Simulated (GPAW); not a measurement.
# Ca(110): dipole along the normal against field, fitted and tested on a withheld row

System: Ca(110), 9 Ca in the cell. Cell as run: a = 5.580, b = 3.946, c = 33.783 Å, angles 90.0, 90.0, 90.0°, 9 atoms. From the study “Screening of a field by a 9-layer slab of Ca(110)”.

Method: GPAW, PAW setups; slab in vacuum, relaxation; induced dipole against applied field (GPAW 26.7.0). Settings shared by all rows: cutoff 400 eV. The in-plane lattice was kept as typed, which isn't the functional's own and leaves some strain; spin-orbit coupling and temperature are left out.

The table, with one value held back:

```
field (V/Å)  dipole along the normal (e·Å)
       -0.2                         -0.499
       -0.1                         -0.249
      -0.05                         -0.125
          0                              ?
       0.05                          0.124
        0.1                          0.248
        0.2                          0.497
        0.3                          0.747
```

Q: Choose a law, fit it, and give the withheld dipole along the normal (field = 0 V/Å).

**Law.** In a weak field the induced dipole is proportional to the field, so the points should lie on a straight line whose intercept is the permanent dipole. In symbols, p = c0 + c1 F, with dipole along the normal in e·Å.

**Fit.** Least squares on 7 rows: the means are 0.0428571 for F and 0.106143 for the value; the sums about the means are Sxx = 0.182143 and Sxy = 0.453607. So c1 = Sxy/Sxx = 2.49039 and c0 = 0.106143 − c1 × 0.0428571 = -5.8824e-4.

```
field (V/Å)  computed      fit  computed − fit
       -0.2    -0.499  -0.4987         -0.0003
       -0.1    -0.249  -0.2496          0.0006
      -0.05    -0.125  -0.1251          0.0001
       0.05     0.124   0.1239          0.0001
        0.1     0.248   0.2485         -0.0005
        0.2     0.497   0.4975         -0.0005
        0.3     0.747   0.7465          0.0005
```

The slope, 2.49 e Å²/V, is the response of the cell; times 14.40 eV Å it is a polarisability volume α of 35.9 Å³. Over the cell's area of 22.02 Å², 4πα/A = 20.5 Å, which in a slab model is d (1 − 1/ε).

**Prediction.** At field = 0 V/Å the law predicts -0.0006 e·Å. The computed value is -0.001 e·Å, within one unit of its last digit of the prediction. The row lies between fitted rows, so this is an interpolation. The miss is of the size of the rounding of the printed values.

Measured cost of this study's runs, whether or not they are used above (GPAW, whole script, PBE, Ca, 9 atoms, k-mesh 6×8, cutoff 400 eV): 8 runs, 10 to 17 min each, on 1 thread of Arm Neoverse V2, shared host.

[Logs are printed without paths, hosts, clocks, repeated set-up lines and the standing remarks that a program may print on its own settings, such as how far it seeks lower states.]

[Hosts, paths, dates, database ids (printed as entryN), source tags and the programs' standing remarks are cut or masked in the printed files.]
